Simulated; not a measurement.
# λ, α²F and ρ(T) of Ta2Fe in the C11b ordering, part 2 of 5

Question: is the lattice of Ta2Fe in the C11b ordering stable, and if so, what are its coupling constant and resistivity?

DFT PBE, scalar-relativistic, plane waves, PAW.

So far. Step 2 (Rough relaxation): The largest force is now 0.0043 eV/Å and the largest stress component 0.063 GPa. Step 3 (Relaxing cell and atoms): The largest force is now 7.2e-5 eV/Å and the largest stress component 0.0059 GPa. The relaxed cell has a = 3.106, c = 9.830 Å (conventional setting).

The structure was built from a prototype and need not be the compound's stable phase.

**4. Relaxing tightly for phonons**

No force is left; the cell is relaxed once more with another smearing and tight thresholds.

File input.yaml:

```yaml
crystal:
  lattice:
    - [3.1061950002, 0.0, 1.6297e-06]
    - [0.0, 3.1061950002, 1.6297e-06]
    - [1.5530949215, 1.5530949215, 4.9148305671]
  atoms:
    - { symbol: Fe, position: [0.0, 0.0, 0.0], spin: 1.33 }
    - { symbol: Ta, position: [0.6553251479, 0.6553251479, 0.6893497043], spin: -0.16 }
    - { symbol: Ta, position: [0.3446748521, 0.3446748521, 0.3106502957], spin: -0.16 }
kpoints:
  mp_grid: { grid: [10, 10, 10] }
hamiltonian:
  xc: pbe
scf:
  occupations: { method: gaussian, width: 0.15 }
output:
  forces: true
  stress: true
  eigenvalues: true
  populations: true
magnetization:
  spin_polarized: true
relax:
  adjacent_minimum: "off"
  f_tol: 0.001
  max_steps: 60
  cell: { stress_tol: 0.01 }
```

Run with:

```bash
$ dft run input.yaml --threads 4 --pin off --max-ram 8192MiB --backend cpu --events-out ev --progress --plain --runs-dir out
```

Numbers of over 12 decimals in the logs are rounded to 6 here.

The log of the run:

```text
[the first part of the log is left out]
  E_closure    = 0.000000  (closes the sum)
  Σ components = -24345.340496   (vs F -24345.340496, Δ=0.00e0)
--- Forces (eV/Å), atoms counted from 1 ---
  atom   1  Fe     0.00000000     0.00000000     0.00000000
  atom   2  Ta     0.00000000     0.00000000    -0.00070982
  atom   3  Ta    -0.00000000    -0.00000000     0.00070982
  max |Σ_I F_I| component: 2.17e-19 eV/Å
--- Stress (GPa, compression-positive) ---
        0.005875      -0.000000       0.000000
[...]
cell:  # Å, volume = 47.4185 Å³
    - [3.106518, -4.275613026835098e-13, 1.6298629608980006e-6]
    - [-4.2756130268354505e-13, 3.106518, 1.6298629608980677e-6]
    - [1.553256, 1.553256, 4.913602]
  atoms:
    - { symbol: Fe, position: [0, 0, 0] }
    - { symbol: Ta, position: [0.655295, 0.655295, 0.689410] }
    - { symbol: Ta, position: [0.344705, 0.344705, 0.310590] }
--- Löwdin populations: 3 sites ---
  site symbol       q [e]    m [muB]
     0     Fe     15.8288     1.2232
     1     Ta     12.8765    -0.2361
     2     Ta     12.8765    -0.2361
  spilling = 0.009957 (of n_electrons = 42.000000)
[key lines of the parts left out:]
P = ⅓ Tr σ = 0.0024 GPa (0.024 kbar)
```

Elapsed: 16 s, on 4 threads of Arm Neoverse V2, shared host; peak memory 0.49 GiB.

Little changed from the start: no atom moved by 0.005 Å and no cell edge by 0.1 %.

Numbers from this step:

```yaml
magnetization: 0.6822 μB
absolute_magnetization: 1.738 μB
site_moments: 1.204, -0.1404, -0.1404 μB
pressure: 0.002400 GPa
```

The largest force is now 7.1e-4 eV/Å and the largest stress component 0.0059 GPa, small enough for phonons.

**5. Phonons by linear response: q 2×2×2, k 6×6×6**

Couplings are defined for a stable lattice alone, so phonons come first.

File input.yaml:

```yaml
crystal:
  lattice:
    - [3.106517682, 0.0, 1.6299e-06]
    - [0.0, 3.106517682, 1.6299e-06]
    - [1.5532562631, 1.5532562631, 4.9136024573]
  atoms:
    - { symbol: Fe, position: [0.0, 0.0, 0.0], spin: 1.32 }
    - { symbol: Ta, position: [0.6552951393, 0.6552951393, 0.6894097214], spin: -0.15 }
    - { symbol: Ta, position: [0.3447048607, 0.3447048607, 0.3105902786], spin: -0.15 }
kpoints:
  mp_grid: { grid: [6, 6, 6] }
hamiltonian:
  xc: pbe
scf:
  occupations: { method: gaussian, width: 0.15 }
output:
  eigenvalues: true
  populations: true
magnetization:
  spin_polarized: true
phonons:
  method: dfpt
  qmesh: [2, 2, 2]
  temperatures: { t_max: 1000, t_step: 50 }
  qpath:
    path:
      - [[0.0, 0.0, 0.0], [0.5, 0.5, 0.5], [0.5, 0.5, 0.75], [0.5, 0.0, 0.5], [0.0, 0.0, 0.0], [0.0, 0.0, 0.5], [0.45003592, 0.0, 0.72501796]]
      - [[0.54996408, 0.0, 0.27498204], [0.0, 0.0, 0.0]]
      - [[0.5, 0.5, 0.5], [0.54996408, 0.45003592, 0.5]]
      - [[0.45003592, 0.45003592, 0.95003592], [0.0, 0.0, 0.5]]
    npoints: 10
```

The log of the run:

```text
Warning: phonons: the dynamical matrix that this run interpolates holds no multipole term above the dipole-dipole one, and a site of this crystal is no centre of inversion, so its interpolated transverse optical and acoustic branches and sound speeds can stay off near Gamma, and the density of states and the thermodynamics with them. What a run solves at a wave vector of phonons.qpoints, Gamma apart, where the deck admits one, is free of this, and under fd what a larger phonons.supercell samples
[...]
Crystal: 3 atoms, lattice volume = 47.418 Å³
Basis set: ecut = 420 eV, 925 PW (Γ), exchange–correlation on 72×72×72 points (8 copies of the dense FFT grid, shifted against one another)
Bands: 27, of which v1, the nominal top of the filled ones, is band 21 counted from 1 (20 counted from 0)
Symmetry: 16 space group operations
[...]
k-points: 30 of 216
[...]
Starting moments: Σ|m| = 1.62 μB on 3 of 3 sites
[...]
SCF 1 converged in 12 iterations: F = -24345.353115 eV  dr2 = 5.67e-8
[...]
a single point of the input's cell can leave the moments in the input for a lower state (scf.lower_state_search): this run first made a single point of its cell. This run's own SCFs start from the density of the state that the single point found, with the moments in the input. The single point stayed on the moments in the input.
[...]
Stability of the state it starts from, as read at its close in the collinear treatment: not read negative (Ritz values of 1 − χ₀K, real part plus size of imaginary part, from 0.53 to 0.59, by its mixing steps under the symmetry group of the SCF that read it); its run was given moments
[...]
SCF iter   1: F=—  HF=-24345.353117 eV  |F-HF|=—  |Δ(HF+E_count)|=         —  Δρ=4.84e-7 (↑4.11e-7 ↓4.84e-7)  dr2=1.26e-10  dr2_m=2.64e-11  M=0.723 μB ∫|m|=1.721 μB  β_m=0.65  ethr=3.05e-8  ⟨swp⟩=4.0  Hψ=10711  notcnv=0
eigensolver tolerance schedule: the retry pair's looser diagonalisation over-reported the residual by 101733.70 of it (diagonalisation noise at an unbounded share of the residual, at the tolerance the schedule requests for it); recorded, not acted on — ethr = c·dr2/N_el stays at c = 1.0e-1
[...]
SCF iter   2: F=—  HF=-24345.353115 eV  |F-HF|=—  |Δ(HF+E_count)|=   1.85e-6  Δρ=1.02e-6 (↑1.02e-6 ↓6.92e-7)  dr2=1.05e-9  dr2_m=1.40e-11  M=0.723 μB ∫|m|=1.721 μB  β_m=0.30  ethr=1.00e-12  ⟨swp⟩=3.4  Hψ=4062  notcnv=0
[...]
SCF iter   8: F=-24345.353115 eV  HF=-24345.353115 eV  |F-HF|=7.28e-12  |Δ(HF+E_count)|=  7.28e-12  Δρ=1.65e-8 (↑1.55e-8 ↓1.65e-8)  dr2=3.31e-13  dr2_m=1.02e-14  M=0.723 μB ∫|m|=1.721 μB  ethr=1.00e-12  ⟨swp⟩=3.7  Hψ=5742  notcnv=0
SCF 2 converged in 8 iterations: F = -24345.353115 eV  dr2 = 3.31e-13
[...]
SCF iter   8: F=-24345.353115 eV  HF=-24345.353115 eV  |F-HF|=7.28e-12  |Δ(HF+E_count)|=  7.28e-12  Δρ=6.14e-8 (↑5.35e-8 ↓6.14e-8)  dr2=5.52e-12  dr2_m=1.51e-14  M=0.723 μB ∫|m|=1.721 μB  ethr=1.00e-12  ⟨swp⟩=1.0  Hψ=3480  notcnv=0
SCF 3 converged in 8 iterations: F = -24345.353115 eV  dr2 = 5.52e-12
phonons: the bands overlap, so this run is a metal and interpolates without the dipole-dipole term. If the crystal is really an insulator or semiconductor, its LO-TO splitting is missing
NSCF: frozen V_eff on 30 k-points
[...]
DFPT response loops at q = (0, 0, 0) (fractional): preconditioner auto → Kerker (q_TF=auto, 2.674 Å⁻¹) (partly filled bands, converged f_vac=0.000); β = 1.00, the filter's whole step (`scf.mixing.beta` (0.30) is not read by the response loops under this deck's `scf.mixing.preconditioner`; to damp them name `kerker` or `kerker_dos`, under which they read `scf.mixing.beta`, and type it under 1.00, their step now; both keys bind the ground state too); Broyden in place of MSR1
[...]
SCF converged after 8 iterations
Magnetization: 0.7234 μB (21.3617 up, 20.6383 down)
Absolute magnetization: 1.7214 μB (∫|ρ↑−ρ↓|, with the PAW one-centre terms)
[...]
Per-site moments (μB) at R_I (Å): [(1.215301, 1.103332), (-0.133860, 1.103332), (-0.133860, 1.103332)]
Free energy (F): -24345.353115 eV
[...]
Internal energy: -24345.334481 eV  (E = F + TS)
E sigma→0 (E₀):  -24345.343798 eV
Entropy (-TS):   -0.018635 eV (-6.212 meV/atom)
Fermi energy:    19.157852 eV
[...]
--- Band table (eV; the first three rows and the last of 60) ---
  k-point 0 ↑: bands = [... 17 lower, 17.5382, 17.5382, 17.6012, 19.9785, 20.1724, 20.5669, 20.5669, 21.4087, ... 2 higher]
  k-point 1 ↑: bands = [... 17 lower, 17.5345, 17.5345, 17.6185, 19.6987, 19.9920, 19.9943, 19.9943, 22.0403, ... 2 higher]
  k-point 2 ↑: bands = [... 17 lower, 17.5283, 17.5283, 17.6539, 19.3833, 19.4567, 19.4567, 19.5120, 21.8659, ... 2 higher]
  k-point 29 ↓: bands = [... 17 lower, 17.1771, 17.2755, 18.8016, 19.7267, 19.7768, 20.0684, 21.6099, 23.7132, ... 2 higher]
--- Phonons (Γ-DFPT): 4 representative perturbations + reference (Σ response iterations 12) ---
  ASR residual: 1.998e-5 → 0.000e0 eV/Å²; symmetrization residual: 3.387e-6 eV/Å²
  ASR residual per site (eV/Å²): 2.00e-5 8.79e-6 8.79e-6
  Γ frequencies (cm⁻¹): 0.00 0.00 0.00 145.25 145.25 152.68 152.68 187.70 204.77
--- Phonons (arbitrary-q DFPT): 4 irreducible q on the 2×2×2 mesh ---
  q = [0.0000, 0.0000, 0.0000] (star 1, of the zone-centre solve; hermiticity 4.99e-7, symmetrization 9.69e-8): -0.00 -0.00 0.00 145.25 145.25 152.68 152.68 187.70 204.77
  q = [0.0000, 0.0000, -0.5000] (star 1, 4 solved perturbations in 272 linear systems a pass and spin channel, the states on 112 of 216 k-point pairs; hermiticity 5.88e-7, symmetrization 6.79e-8): 68.39 68.39 111.06 111.06 134.85 135.94 187.84 187.84 235.26
[...]
sum rule: each row above includes the acoustic sum rule's correction from the zone centre's row sums; it moved no ω² by more than (0.31 cm⁻¹)²
  mesh force constants: q→R imaginary residual 1.02e-17; ASR residual 1.998e-5 → 0.000e0 eV/Å²; symmetrization residual 7.105e-15 eV/Å²
  interpolated dispersion: 94 rows × 9 modes
  density of states and harmonic sums: on the 22×22×14 q-mesh, interpolated from the force constants of a 2×2×2 supercell (no non-analytic term)
  largest difference from the sums on the solved wave vectors: F 8.11e-2 eV, S 1.13e-4 and C_V 3.23e-5 eV/K
  zero-point energy: 0.082436 eV/cell   skipped modes (ω ≤ 0): 3   left out of the sums: 4.92e-5 of the cell's modes: C_V's classical limit lies that fraction below 3 k_B per atom; for a crystal, a wire or a layer, F and S can be off by more, and a phonons.interpolated_qmesh denser along its periods is the remedy for the sampling
--- Löwdin populations: 3 sites ---
  site symbol       q [e]    m [muB]
     0     Fe     15.8316     1.2363
     1     Ta     12.8770    -0.2268
     2     Ta     12.8770    -0.2268
  spilling = 0.009867 (of n_electrons = 42.000000)
```

The job ended after 93 s (4 threads; peak memory 1.1 GiB; 6 min of CPU time).

Numbers from this step:

```yaml
magnetization: 0.7234 μB
absolute_magnetization: 1.721 μB
site_moments: 1.215, -0.1339, -0.1339 μB
zero_point_energy: 0.08244 eV/cell
share_of_imaginary_modes_in_the_plain_interpolation_between_solved_wavevectors: 0
highest_frequency_solved_or_plainly_interpolated: 235.3 cm⁻¹
debye_temperature_second_moment: 285 K
```

Solved on the 2×2×2 mesh alone; all other wavevectors are interpolated. The phonon branches at the labelled points (cm⁻¹):

| point | branch 1 | branch 2 | branch 3 | branch 4 | branch 5 | branch 6 | branch 7 | branch 8 | branch 9 |
| --- | --- | --- | --- | --- | --- | --- | --- | --- | --- |
| Γ | 0 | 0 | 0 | 145 | 145 | 153 | 153 | 188 | 205 |
| halfway | 71 | 97 | 126 | 143 | 148 | 166 | 171 | 191 | 193 |
| X | 127 | 128 | 139 | 150 | 158 | 177 | 180 | 181 | 198 |
| halfway | 127 | 129 | 137 | 150 | 161 | 173 | 177 | 187 | 196 |
| P | 127 | 133 | 133 | 150 | 167 | 167 | 177 | 192 | 192 |
| halfway | 107 | 124 | 126 | 135 | 163 | 170 | 189 | 189 | 193 |
| N | 97 | 109 | 110 | 112 | 159 | 165 | 192 | 194 | 204 |
| halfway | 56 | 59 | 118 | 135 | 138 | 159 | 165 | 194 | 205 |
| Γ | 0 | 0 | 0 | 145 | 145 | 153 | 153 | 188 | 205 |
| halfway | 45 | 45 | 78 | 125 | 125 | 169 | 175 | 175 | 224 |
| M | 68 | 68 | 111 | 111 | 135 | 136 | 188 | 188 | 235 |
| halfway | 83 | 91 | 105 | 120 | 151 | 168 | 175 | 193 | 218 |
| S | 96 | 110 | 111 | 114 | 159 | 172 | 189 | 196 | 202 |
| jump to S0 | 96 | 110 | 111 | 114 | 159 | 172 | 189 | 196 | 202 |
| halfway | 54 | 59 | 126 | 136 | 141 | 157 | 159 | 199 | 201 |
| Γ | 0 | 0 | 0 | 145 | 145 | 153 | 153 | 188 | 205 |
| jump to X | 127 | 128 | 139 | 150 | 158 | 177 | 180 | 181 | 198 |
| halfway | 127 | 128 | 139 | 150 | 158 | 176 | 181 | 181 | 198 |
| R | 126 | 129 | 138 | 148 | 158 | 175 | 182 | 182 | 197 |
| jump to G | 126 | 129 | 138 | 148 | 158 | 175 | 182 | 182 | 197 |
| halfway | 99 | 107 | 108 | 142 | 157 | 161 | 181 | 192 | 206 |
| M | 68 | 68 | 111 | 111 | 135 | 136 | 188 | 188 | 235 |

The phonon branches as a text plot (rows in cm⁻¹; labels by their first letter):

```
    230 |                              ****                    **
    221 |                             *    *                  *
    211 |                           **      *                *
    201 |*****     *     ***********         ************  **
    191 |******* ** *********   ****    *******    ****  ********
    181 |       ********     *      ** *  * *  *       *********
    172 |     ****  * *****   **      *    ******      ****
    162 |  *****  ****************   *      *******    **  ***
    152 |**** *    ***        *   ***  *  **      ****** *** ***
    142 |***********  ***      ******    **        *******  * ***
    132 |      *** *******    ***    *  **        *    ***   *  *
    123 |     *  ****** ***  ****     *    **** **     ****   **
    113 |    * ***     ** ****         ****   **          ***   *
    103 |       *        **  *            ******   *       *****
     93 |   * *            ***             ******            *
     83 |    * *              *           ***   **  *         *
     74 |     *               ** *    *  **      **            **
     64 |  **                  *       **         *
     54 |    *                  * *                  *
     44 |  **                        **            *
     34 | *                      *                  *
     25 | **                      ** *               *
     15 | *                        **
      5 |*                          *                 *
         Γ         X P      N       Γ   M     S|S    ΓR|G       M
```

Lowest modes at the softest wavevector of the mesh. Modes at q = (0.000, 0.000, 0.500), with each element's share of the kinetic energy:

| mode | frequency (cm⁻¹) | Fe % | Ta % |
| --- | --- | --- | --- |
| 1 | 68.4 | 0 | 100 |
| 2 | 68.4 | 0 | 100 |
| 3 | 111.1 | 32 | 68 |
| 4 | 111.1 | 32 | 68 |
| 5 | 134.8 | 35 | 65 |
| 6 | 135.9 | 0 | 100 |

Displacements in mode 2 (68.4 cm⁻¹), the largest set to 1, in the home cell:
```
Fe1  0.00  0.00  0.00
Ta2 -0.05  1.00  0.00
Ta3 -0.05  1.00  0.00
```

Displacements in mode 4 (111.1 cm⁻¹), the largest set to 1, in the home cell:
```
Fe1 -0.01  1.00  0.00
Ta2  0.01 -0.58  0.00
Ta3 -0.01  0.58  0.00
```

Among the solved wavevectors the lowest mode, translations apart, is 68.4 cm⁻¹, so these are real on this k mesh.

(Continued in part 3 of 5.)

[Logs are printed without paths, hosts, clocks, repeated set-up lines and the standing remarks that a program may print on its own settings, such as how far it seeks lower states.]

[Hosts, paths, dates, database ids (printed as entryN), source tags and the programs' standing remarks are cut or masked in the printed files.]
